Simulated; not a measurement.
**CrSF (model structure): optical spectrum from first principles**

Wanted: where CrSF (model structure) starts to absorb, how strongly, and its refractive index. The cell was made here by substitution or stacking, whether or not such a phase is known. It was built so: All Cl replaced by F and O replaced by S in the Pmmn structure of CrClO.

Main program and level: unnamed code; DFT, PBE+U, plane-wave PAW, default files, scalar-relativistic, independent-particle optical response without local fields.

**1. The starting structure**

Symmetry: Pmmn, No. 59, orthorhombic system. Conventional cell: a = 3.134 Å, b = 3.799 Å, c = 7.813 Å, α = 90.00°, β = 90.00°, γ = 90.00°. Nearest to Cr lie 4 S at 1.95 to 2.00 Å and 2 F at 2.28 Å. S has 4 Cr at 1.95 to 2.00 Å nearest. F has 2 Cr at 2.28 Å nearest. All Cl replaced by F and O replaced by S in the Pmmn structure of CrClO. Farther neighbours and most contacts between anions are not listed.

**2. Relaxation**

The structure was built or cut out here, so it is relaxed before any spectrum is computed.

This step: DFT, PBE+U, plane-wave PAW, default files, scalar-relativistic, relaxation.

input.yaml reads:

```yaml
crystal:
  lattice:
    - [3.13396354, 0.0, 0.0]
    - [0.0, 3.79854938, 0.0]
    - [0.0, 0.0, 7.81258003]
  atoms:
    - { symbol: Cr, position: [0.5, 0.5, 0.89395968], spin: 3.0 }
    - { symbol: Cr, position: [0.0, 0.0, 0.10604032], spin: 3.0 }
    - { symbol: S, position: [0.0, 0.5, 0.0521821] }
    - { symbol: S, position: [0.5, 0.0, 0.9478179] }
    - { symbol: F, position: [0.5, 0.0, 0.31857806] }
    - { symbol: F, position: [0.0, 0.5, 0.68142194] }
magnetization:
  spin_polarized: true
kpoints:
  mp_grid: { grid: [7, 6, 3] }
scf:
  occupations: { method: fermi_dirac, width: 0.05 }
hamiltonian:
  xc: pbe
  pseudopotentials: { kind: paw }
  hubbard: [{ species: Cr, l: d, u_eff: 3.7 }]
output:
  forces: true
  stress: true
relax:
  f_tol: 0.02
  max_steps: 50
  cell: {}
```

Launch:

```sh
dft run input.yaml --threads 2 --pin off --max-ram 5120MiB --backend cpu --events-out ev --progress --plain --runs-dir out
```

Numbers of over 12 decimals in the logs are rounded to 6 here.

What it wrote:

```text
Cr: projections on atomic orbitals take those of the free atom [Ne] 3s2 3p6 3d5 4s1, of charge +0.00 (hamiltonian.pseudopotentials.projection_atoms); the dataset's partial waves leave at most 7.0e-7 of an orbital's norm unspanned inside its sphere
S: projections on atomic orbitals take those of the free atom [Ne] 3s2 3p4, of charge +0.00 (hamiltonian.pseudopotentials.projection_atoms); the dataset's partial waves leave at most 1.6e-7 of an orbital's norm unspanned inside its sphere
F: projections on atomic orbitals take those of the free atom [He] 2s2 2p5, of charge +0.00 (hamiltonian.pseudopotentials.projection_atoms); the dataset's partial waves leave at most 1.6e-8 of an orbital's norm unspanned inside its sphere
Engine: dft, aarch64-unknown-linux-gnu
Pseudopotentials: kind: paw
Pseudopotential: Cr, paw, valence charge 14, recommended cutoff 420 eV (normal), Cr.paw
Pseudopotential: S, paw, valence charge 6, recommended cutoff 420 eV (normal), S.paw
Pseudopotential: F, paw, valence charge 7, recommended cutoff 420 eV (normal), F.paw
Functional definition: PBE
  parameter kappa = 0.804
  parameter beta = 0.066725
  exchange = pbe_x(kappa = kappa, mu = beta*pi^2/3)
  correlation = pbe_c(beta = beta)
Crystal: 6 atoms, lattice volume = 93.005 Å³
Basis set: ecut = 420 eV, 1813 PW (Γ), exchange–correlation on 48×54×108 points (8 copies of the dense FFT grid, shifted against one another)
Bands: 36, of which v1, the nominal top of the filled ones, is band 27 counted from 1 (26 counted from 0)
Symmetry: 8 space group operations
Space group: Pmmn (ITA 59), of the structure as read, at distance tolerance 4.5e-5 Å
Magnetic group: BNS 59.405 (UNI 503), of the structure as read, at distance tolerance 4.5e-5 Å
k-points: 32 of 126
Non-local potential: Cr, projectors of the file, l = 0: 3, l = 1: 2, l = 2: 3, l = 3: 1
Non-local potential: S, projectors of the file, l = 0: 2, l = 1: 2, l = 2: 2
Non-local potential: F, projectors of the file, l = 0: 2, l = 1: 2, l = 2: 1
PAW form: soft (Blöchl's): semilocal exchange-correlation on the pseudo side does not see the compensation charge
PAW one-centre angular grid: Cr, 590 points (default); XC on 64 Gauss nodes
PAW one-centre angular grid: S, 110 points (default); XC on 64 Gauss nodes
PAW one-centre angular grid: F, 110 points (default); XC on 64 Gauss nodes
Initial density: superposition of atomic densities (chi_scale 0.1, normalization cell, long waves kept whole (reshape's long-wave potential 3.61 eV rms))
Starting moments: Σ|m| = 6 μB on 2 of 6 sites
Initial wavefunctions: pseudopotential atomic-orbital guess
Functional: x = pbe(κ = 0.804, μ = 0.219515), c = pbe(β = 0.066725)
SCF iter   1: F=—  HF=-10262.045445 eV  |F-HF|=—  |Δ(HF+E_count)|=         —  Δρ=4.36e-1 (↑3.61e-1 ↓4.36e-1)  dr2=1.22e3  dr2_m=4.03e0  M=2.000 μB ∫|m|=2.208 μB  β_m=0.30  ethr=3.10e-3  ⟨swp⟩=12.5  Hψ=15589  notcnv=0
preconditioner: auto → none  [metal: Δε(μ)=0.032 eV  Ē_g=13.390 eV  σ=0.050 eV  W_gap=0.16  n_scr=22 (ndim 8)  ℏωp=23.7 eV  f_vac=0.242  D(μ)=3.65/eV (n_scr^D=30)  sad-step TF]
SCF iter   2: F=—  HF=-10182.838181 eV  |F-HF|=—  |Δ(HF+E_count)|=    7.92e1  Δρ=1.76e-1 (↑1.76e-1 ↓1.62e-1)  dr2=7.88e1  dr2_m=2.76e-1  M=5.003 μB ∫|m|=5.032 μB  β_m=0.30  ethr=3.10e-3  ⟨swp⟩=5.5  Hψ=8715  notcnv=0  defer=124
SCF iter   3: F=—  HF=-10166.768895 eV  |F-HF|=—  |Δ(HF+E_count)|=    1.61e1  Δρ=8.88e-2 (↑7.71e-2 ↓8.88e-2)  dr2=1.83e1  dr2_m=8.96e-1  M=5.696 μB ∫|m|=5.886 μB  β_m=1.00  ethr=3.10e-3  ⟨swp⟩=5.7  Hψ=7306  notcnv=0  defer=124
SCF iter   4: F=—  HF=-10164.688582 eV  |F-HF|=—  |Δ(HF+E_count)|=    2.08e0  Δρ=4.47e-2 (↑4.18e-2 ↓4.47e-2)  dr2=8.65e0  dr2_m=2.22e-2  M=5.979 μB ∫|m|=6.206 μB  β_m=1.00  ethr=3.10e-3  ⟨swp⟩=5.0  Hψ=5671  notcnv=0  defer=110
SCF iter   5: F=—  HF=-10163.998234 eV  |F-HF|=—  |Δ(HF+E_count)|=   6.90e-1  Δρ=2.56e-2 (↑2.09e-2 ↓2.56e-2)  dr2=3.86e0  dr2_m=1.35e-2  M=5.989 μB ∫|m|=6.265 μB  β_m=0.30  ethr=3.10e-3  ⟨swp⟩=3.3  Hψ=4441  notcnv=0  defer=111
Mixer restart at iter 5: flushing history
spin-set hold released at iteration 5 (site moments contracting): the magnetisation degrees of freedom join the quasi-Newton model from the next iteration; the mixer history was flushed
SCF iter   6: F=—  HF=-10163.499082 eV  |F-HF|=—  |Δ(HF+E_count)|=   4.99e-1  Δρ=2.49e-2 (↑2.49e-2 ↓1.93e-2)  dr2=1.07e0  dr2_m=4.81e-2  M=5.932 μB ∫|m|=6.284 μB  β_m=0.27  ethr=3.10e-3  ⟨swp⟩=5.2  Hψ=5266  notcnv=0  defer=112
SCF iter   7: F=—  HF=-10163.441765 eV  |F-HF|=—  |Δ(HF+E_count)|=   5.73e-2  Δρ=9.64e-3 (↑7.67e-3 ↓9.64e-3)  dr2=1.92e-1  dr2_m=2.13e-2  M=5.975 μB ∫|m|=6.294 μB  β_m=0.45  ethr=1.97e-3  ⟨swp⟩=2.8  Hψ=3950  notcnv=0  defer=97
SCF iter   8: F=—  HF=-10163.618232 eV  |F-HF|=—  |Δ(HF+E_count)|=   1.76e-1  Δρ=6.77e-3 (↑6.77e-3 ↓4.72e-3)  dr2=9.40e-2  dr2_m=4.97e-3  M=5.975 μB ∫|m|=6.314 μB  β_m=0.44  ethr=3.56e-4  ⟨swp⟩=3.8  Hψ=4129  notcnv=0  defer=99
SCF iter   9: F=—  HF=-10163.622395 eV  |F-HF|=—  |Δ(HF+E_count)|=   4.16e-3  Δρ=2.02e-3 (↑2.02e-3 ↓1.79e-3)  dr2=1.79e-2  dr2_m=4.39e-4  M=5.976 μB ∫|m|=6.308 μB  β_m=0.49  ethr=1.74e-4  ⟨swp⟩=2.5  Hψ=3719  notcnv=0  defer=110
Mixer restart at iter 9: flushing history
SCF iter  10: F=—  HF=-10163.398382 eV  |F-HF|=—  |Δ(HF+E_count)|=         —  Δρ=1.52e-3 (↑1.17e-3 ↓1.52e-3)  dr2=1.69e-3  dr2_m=1.05e-3  M=5.983 μB ∫|m|=6.268 μB  β_m=1.00  ethr=3.32e-5  ⟨swp⟩=2.8  Hψ=3905  notcnv=0  defer=108
Mixer restart at iter 10: flushing history
SCF iter  11: F=—  HF=-10163.624430 eV  |F-HF|=—  |Δ(HF+E_count)|=   2.26e-1  Δρ=1.99e-3 (↑1.97e-3 ↓1.99e-3)  dr2=1.65e-2  dr2_m=1.24e-4  M=5.976 μB ∫|m|=6.276 μB  β_m=0.49  ethr=9.26e-5  ⟨swp⟩=2.7  Hψ=3853  notcnv=0  defer=107
SCF iter  12: F=—  HF=-10163.627261 eV  |F-HF|=—  |Δ(HF+E_count)|=   2.83e-3  Δρ=2.65e-3 (↑2.65e-3 ↓2.61e-3)  dr2=3.13e-2  dr2_m=2.11e-4  M=5.981 μB ∫|m|=6.282 μB  β_m=0.32  ethr=3.05e-5  ⟨swp⟩=2.7  Hψ=4144  notcnv=0  defer=111
SCF iter  13: F=—  HF=-10163.621613 eV  |F-HF|=—  |Δ(HF+E_count)|=   5.65e-3  Δρ=6.70e-4 (↑6.70e-4 ↓5.29e-4)  dr2=9.89e-4  dr2_m=1.07e-4  M=5.979 μB ∫|m|=6.282 μB  β_m=0.37  ethr=3.05e-5  ⟨swp⟩=2.1  Hψ=3453  notcnv=0  defer=109
SCF iter  14: F=—  HF=-10163.621504 eV  |F-HF|=—  |Δ(HF+E_count)|=   1.09e-4  Δρ=3.75e-4 (↑7.67e-5 ↓3.75e-4)  dr2=8.96e-5  dr2_m=3.67e-5  M=5.979 μB ∫|m|=6.282 μB  β_m=0.46  ethr=1.83e-6  ⟨swp⟩=2.2  Hψ=3273  notcnv=0  defer=109
[...]
SCF iter   6: F=—  HF=-10175.266339 eV  |F-HF|=—  |Δ(HF+E_count)|=   2.46e-1  Δρ=1.26e-2 (↑1.07e-2 ↓1.26e-2)  dr2=6.36e-1  dr2_m=1.26e-2  M=6.044 μB ∫|m|=7.536 μB  β_m=1.00  ethr=3.10e-3  ⟨swp⟩=2.5  Hψ=4111  notcnv=0  defer=97
SCF iter   7: F=—  HF=-10175.339805 eV  |F-HF|=—  |Δ(HF+E_count)|=   7.35e-2  Δρ=5.98e-3 (↑5.98e-3 ↓5.11e-3)  dr2=1.33e-1  dr2_m=1.88e-3  M=6.032 μB ∫|m|=7.524 μB  β_m=1.00  ethr=1.18e-3  ⟨swp⟩=2.7  Hψ=3483  notcnv=0  defer=97
SCF iter   8: F=—  HF=-10175.452603 eV  |F-HF|=—  |Δ(HF+E_count)|=   1.13e-1  Δρ=7.28e-3 (↑7.28e-3 ↓4.06e-3)  dr2=1.45e-1  dr2_m=3.22e-3  M=6.045 μB ∫|m|=7.567 μB  β_m=1.00  ethr=2.47e-4  ⟨swp⟩=2.1  Hψ=4478  notcnv=0  defer=95
SCF iter   9: F=—  HF=-10175.480705 eV  |F-HF|=—  |Δ(HF+E_count)|=   2.81e-2  Δρ=4.31e-3 (↑4.31e-3 ↓2.22e-3)  dr2=3.01e-2  dr2_m=4.21e-3  M=6.008 μB ∫|m|=7.456 μB  β_m=0.30  ethr=2.47e-4  ⟨swp⟩=2.9  Hψ=4014  notcnv=0  defer=95
SCF iter  10: F=—  HF=-10175.503275 eV  |F-HF|=—  |Δ(HF+E_count)|=   2.26e-2  Δρ=3.32e-3 (↑3.32e-3 ↓1.69e-3)  dr2=1.67e-2  dr2_m=2.70e-3  M=6.007 μB ∫|m|=7.434 μB  β_m=0.30  ethr=5.58e-5  ⟨swp⟩=2.0  Hψ=2628  notcnv=0  defer=95
SCF iter  11: F=—  HF=-10175.531048 eV  |F-HF|=—  |Δ(HF+E_count)|=   2.78e-2  Δρ=3.44e-3 (↑3.44e-3 ↓2.78e-3)  dr2=4.01e-2  dr2_m=3.41e-4  M=6.020 μB ∫|m|=7.474 μB  β_m=1.00  ethr=3.10e-5  ⟨swp⟩=2.2  Hψ=4319  notcnv=0  defer=95
SCF iter  12: F=—  HF=-10175.530136 eV  |F-HF|=—  |Δ(HF+E_count)|=   9.12e-4  Δρ=1.37e-3 (↑1.37e-3 ↓8.36e-4)  dr2=8.33e-4  dr2_m=1.05e-3  M=6.007 μB ∫|m|=7.409 μB  β_m=0.30  ethr=3.10e-5  ⟨swp⟩=2.2  Hψ=4499  notcnv=0  defer=94
SCF iter  13: F=—  HF=-10175.535040 eV  |F-HF|=—  |Δ(HF+E_count)|=   4.90e-3  Δρ=1.39e-3 (↑1.39e-3 ↓6.71e-4)  dr2=8.48e-4  dr2_m=9.85e-4  M=6.006 μB ∫|m|=7.391 μB  β_m=0.30  ethr=1.54e-6  ⟨swp⟩=2.4  Hψ=3530  notcnv=0  defer=94
SCF iter  14: F=—  HF=-10175.537843 eV  |F-HF|=—  |Δ(HF+E_count)|=   2.80e-3  Δρ=1.09e-3 (↑1.09e-3 ↓6.57e-4)  dr2=3.43e-4  dr2_m=7.16e-4  M=6.005 μB ∫|m|=7.378 μB  β_m=0.30  ethr=1.54e-6  ⟨swp⟩=2.2  Hψ=2986  notcnv=0  defer=94
SCF iter  15: F=—  HF=-10175.539436 eV  |F-HF|=—  |Δ(HF+E_count)|=   1.59e-3  Δρ=6.92e-4 (↑6.44e-4 ↓6.92e-4)  dr2=1.00e-5  dr2_m=4.20e-4  M=6.005 μB ∫|m|=7.370 μB  β_m=0.30  ethr=6.36e-7  ⟨swp⟩=2.0  Hψ=3815  notcnv=0  defer=94
Mixer restart at iter 15: flushing history
spin-set hold released at iteration 15 (site moments' squared step at or under half its running peak, from the soft ceiling on): the magnetisation degrees of freedom join the quasi-Newton model from the next iteration; the mixer history was flushed
SCF iter  16: F=—  HF=-10175.540451 eV  |F-HF|=—  |Δ(HF+E_count)|=   1.01e-3  Δρ=8.13e-4 (↑8.13e-4 ↓5.32e-4)  dr2=1.31e-4  dr2_m=4.28e-4  M=6.004 μB ∫|m|=7.358 μB  β_m=0.65  ethr=1.86e-8  ⟨swp⟩=2.1  Hψ=3973  notcnv=0  defer=94
SCF iter  17: F=—  HF=-10175.541833 eV  |F-HF|=—  |Δ(HF+E_count)|=   1.38e-3  Δρ=6.06e-4 (↑6.06e-4 ↓3.81e-4)  dr2=1.26e-4  dr2_m=2.26e-4  M=6.003 μB ∫|m|=7.335 μB  β_m=0.82  ethr=1.86e-8  ⟨swp⟩=3.0  Hψ=4528  notcnv=0  defer=94
SCF iter  18: F=—  HF=-10175.542427 eV  |F-HF|=—  |Δ(HF+E_count)|=   5.94e-4  Δρ=4.34e-4 (↑4.34e-4 ↓1.41e-4)  dr2=1.22e-4  dr2_m=7.01e-5  M=6.003 μB ∫|m|=7.310 μB  β_m=0.84  ethr=1.86e-8  ⟨swp⟩=3.1  Hψ=4709  notcnv=0  defer=94
SCF iter  19: F=—  HF=-10175.542530 eV  |F-HF|=—  |Δ(HF+E_count)|=   1.04e-4  Δρ=8.89e-5 (↑6.14e-5 ↓8.89e-5)  dr2=1.03e-5  dr2_m=2.84e-6  M=6.003 μB ∫|m|=7.298 μB  β_m=0.85  ethr=1.86e-8  ⟨swp⟩=3.1  Hψ=4671  notcnv=0  defer=94
SCF iter  20: F=—  HF=-10175.542536 eV  |F-HF|=—  |Δ(HF+E_count)|=   5.79e-6  Δρ=3.24e-5 (↑3.24e-5 ↓3.05e-5)  dr2=2.41e-6  dr2_m=4.10e-8  M=6.003 μB ∫|m|=7.294 μB  β_m=0.77  ethr=1.86e-8  ⟨swp⟩=2.0  Hψ=3462  notcnv=0  defer=94
SCF iter  21: F=—  HF=-10175.542536 eV  |F-HF|=—  |Δ(HF+E_count)|=   2.23e-7  Δρ=9.49e-6 (↑9.49e-6 ↓5.03e-6)  dr2=4.43e-7  dr2_m=1.78e-8  M=6.003 μB ∫|m|=7.293 μB  β_m=0.88  ethr=4.46e-9  ⟨swp⟩=2.0  Hψ=3276  notcnv=0  defer=94
SCF iter  22: F=—  HF=-10175.542536 eV  |F-HF|=—  |Δ(HF+E_count)|=   2.69e-8  Δρ=4.07e-6 (↑4.07e-6 ↓2.95e-6)  dr2=1.78e-7  dr2_m=1.18e-9  M=6.003 μB ∫|m|=7.293 μB  β_m=0.94  ethr=8.19e-10  ⟨swp⟩=1.5  Hψ=2421  notcnv=0  defer=94
SCF iter  23: F=-10175.542536 eV  HF=-10175.542536 eV  |F-HF|=2.17e-8  |Δ(HF+E_count)|=   8.27e-9  Δρ=2.74e-6 (↑2.74e-6 ↓1.51e-6)  dr2=3.27e-8  dr2_m=6.11e-10  M=6.003 μB ∫|m|=7.293 μB  ethr=1.85e-10  ⟨swp⟩=2.2  Hψ=4314  notcnv=0
SCF 1 converged in 23 iterations: F = -10175.542536 eV  dr2 = 3.27e-8
a single-point calculation of the run's input, under the relaxation's own `scf.mixing.negative_modes` where the relaxation goes by `scf.lower_state_search: light` itself or types `scf.max_iter`, was made at the relaxed geometry, from the atoms, in 23 SCF iterations in all. It converged +0.0 meV from the relaxation's final energy, with moments (2.66, 2.66, -0.24, -0.24, 0.01, 0.01 Bohr magnetons, atom by atom), which does not count as lower, and the relaxation's result stands. No further magnetic order was relaxed to its end, and one can end lower (see `relax.adjacent_minimum`).
SCF converged after 7 iterations
Magnetization: 6.0027 μB (30.0013 up, 23.9987 down)
Absolute magnetization: 7.2967 μB (∫|ρ↑−ρ↓|, with the PAW one-centre terms)
Spin contamination: 0.2619 ħ² per cell (⟨S²⟩ above its minimum at these occupations)
Per-site moments (μB) at R_I (Å): [(2.661337, 0.835721), (2.661337, 0.835721), (-0.239162, 0.984980), (-0.239162, 0.984980), (0.00721044, 0.835721), (0.00721044, 0.835721)]
Free energy (F): -10175.542536 eV
Harris-Foulkes:  -10175.542536 eV  (|F-HF|=6.73e-11)
Internal energy: -10175.541875 eV  (E = F + TS)
E sigma→0 (E₀):  -10175.542205 eV
Entropy (-TS):   -0.000661 eV (-0.110 meV/atom)
Fermi energy:    5.852234 eV
--- Per-component energies (eV) ---
  E_band       = -731.409525
  E_kinetic    = 1303.684259
  E_local      = -6203.762140  (includes V_loc(G=0)·N_el)
  E_nonlocal   = 365.934080
  E_hartree    = 2581.904106
  E_xc         = -629.490415
  E_vxc        = -730.542086  (∫ρ·V_xc dr)
  E_hubbard    = 3.860333  (on-site DFT+U / exact-exchange correction)
  E_vhub       = -8.797021  (the Hubbard potential's part of the band-sum identity)
  E_paw        = -3993.925489  (= ΣΔE_a)
  E_vpaw       = -621.739824  (= ΣTr[D̂ρ^β])
  E_aug_tail   = 0.004790  (compensation charges beyond the density's cutoff)
  E_ewald      = -3603.751398
  E_smearing   = -0.000661  (= −TS)
  E_closure    = -0.000000  (closes the sum)
  Σ components = -10175.542536   (vs F -10175.542536, Δ=0.00e0)
--- Forces (eV/Å), atoms counted from 1 ---
  atom   1  Cr     0.00000000     0.00000000     0.00140072
  atom   2  Cr     0.00000000     0.00000000    -0.00140072
  atom   3  S      0.00000000     0.00000000    -0.00036983
  atom   4  S      0.00000000     0.00000000     0.00036983
  atom   5  F      0.00000000     0.00000000     0.00047226
  atom   6  F      0.00000000     0.00000000    -0.00047226
  max |Σ_I F_I| component: 5.42e-20 eV/Å
--- Stress (GPa, compression-positive) ---
       -0.017032       0.000000       0.000000
        0.000000       0.022623       0.000000
        0.000000       0.000000       0.025300
  P = ⅓ Tr σ = 0.0103 GPa (0.103 kbar)
--- Relaxed structure (18 steps of the walk, 18 accepted, 3 SCFs on fresh bases) ---
  F+E_penalty+E_count = -10175.54253602 eV   max|allowed force component| = 1.401e-3 eV/Å   (the final SCF, on the basis selected at the relaxed cell)
  cell:  # Å, volume = 103.5134 Å³
    - [3.274499, 0.0, 0.0]
    - [0.0, 4.848151, 0.0]
    - [0.0, 0.0, 6.520417]
  atoms:
    - { symbol: Cr, position: [0.5, 0.5, 0.836062] }
    - { symbol: Cr, position: [0, 0, 0.163938] }
    - { symbol: S, position: [0, 0.5, 0.102632] }
    - { symbol: S, position: [0.5, 0, 0.897368] }
    - { symbol: F, position: [0.5, 0, 0.346953] }
    - { symbol: F, position: [0, 0.5, 0.653047] }
```

Run time: 2.4 min. Hardware: 2 threads of Arm Neoverse V2, shared host; peak memory 0.58 GiB.

The steps of the relaxation:

| step | energy less that of the first step (eV) | largest force component (eV/Å) | pressure (GPa) | volume (Å³) |
| --- | --- | --- | --- | --- |
| 1 | 0.0000 | 13.7800 | 62.85 | 93.00 |
| 2 | -6.6519 | 7.4181 | 32.86 | 99.70 |
| 3 | -9.8165 | 2.6340 | 16.95 | 105.29 |
| 4 | -10.8664 | 0.6498 | 7.68 | 111.01 |
| 5 | -11.2599 | 0.5515 | 2.62 | 111.78 |
| 6 | -11.3537 | 0.2223 | 0.73 | 107.62 |
| 7 | -11.4022 | 0.1567 | -0.21 | 102.85 |
| 8 | -11.4379 | 0.1205 | 0.23 | 97.09 |
| 9 | -11.4425 | 0.0314 | -0.01 | 96.52 |
| 10 | -11.4432 | 0.0030 | -0.07 | 96.29 |
| 11 | -11.4433 | 0.0030 | 0.03 | 96.24 |
| 12 | -11.4433 | 0.0002 | 0.00 | 96.24 |
| 13* | -11.7879 | 0.0084 | 4.02 | 96.24 |
| 14 | -11.8864 | 0.0358 | 1.03 | 101.29 |
| 15 | -11.8696 | 0.2303 | -0.81 | 106.24 |
| 16 | -11.8946 | 0.1960 | 0.63 | 102.47 |
| 17 | -11.8989 | 0.0128 | 0.00 | 103.06 |
| 18 | -11.8988 | 0.0079 | 0.01 | 103.10 |
| 19* | -11.9206 | 0.0078 | 0.12 | 103.10 |
| 20 | -11.9202 | 0.0016 | 0.01 | 103.51 |
| 21* | -11.9209 | 0.0014 | 0.01 | 103.51 |
| 21* | -11.9209 | 0.0014 | 0.01 | 103.51 |

Relaxation steps marked * repeat the geometry before them on a plane-wave basis chosen anew for their cell, so energy and pressure can jump there.

The run keeps the 8 symmetry operations that it works with, so distortions that break them were not tested.

| cell as run | before | after | change |
| --- | --- | --- | --- |
| a (Å) | 3.134 | 3.274 | +4.5 % |
| b (Å) | 3.799 | 4.848 | +27.6 % |
| c (Å) | 7.813 | 6.520 | -16.5 % |
| volume (Å³/atom) | 15.50 | 17.25 | +11.3 % |

The atoms that moved most (Å, as changes of fractional coordinates times the final cell):

| atom | dx | dy | dz | length |
| --- | --- | --- | --- | --- |
| Cr1 | 0.000 | 0.000 | -0.378 | 0.378 |
| Cr2 | 0.000 | 0.000 | 0.378 | 0.378 |
| S3 | 0.000 | 0.000 | 0.329 | 0.329 |
| S4 | 0.000 | 0.000 | -0.329 | 0.329 |
| F5 | 0.000 | 0.000 | 0.185 | 0.185 |
| F6 | 0.000 | 0.000 | -0.185 | 0.185 |

The relaxation ends with a largest force component of 0.0014 eV/Å and a pressure of 0.01 GPa.

[end of part 1 of 3]

[Logs are printed without paths, hosts, clocks, repeated set-up lines and the standing remarks that a program may print on its own settings, such as how far it seeks lower states.]

[Hosts, paths, dates, database ids (printed as entryN), source tags and the programs' standing remarks are cut or masked in the printed files.]
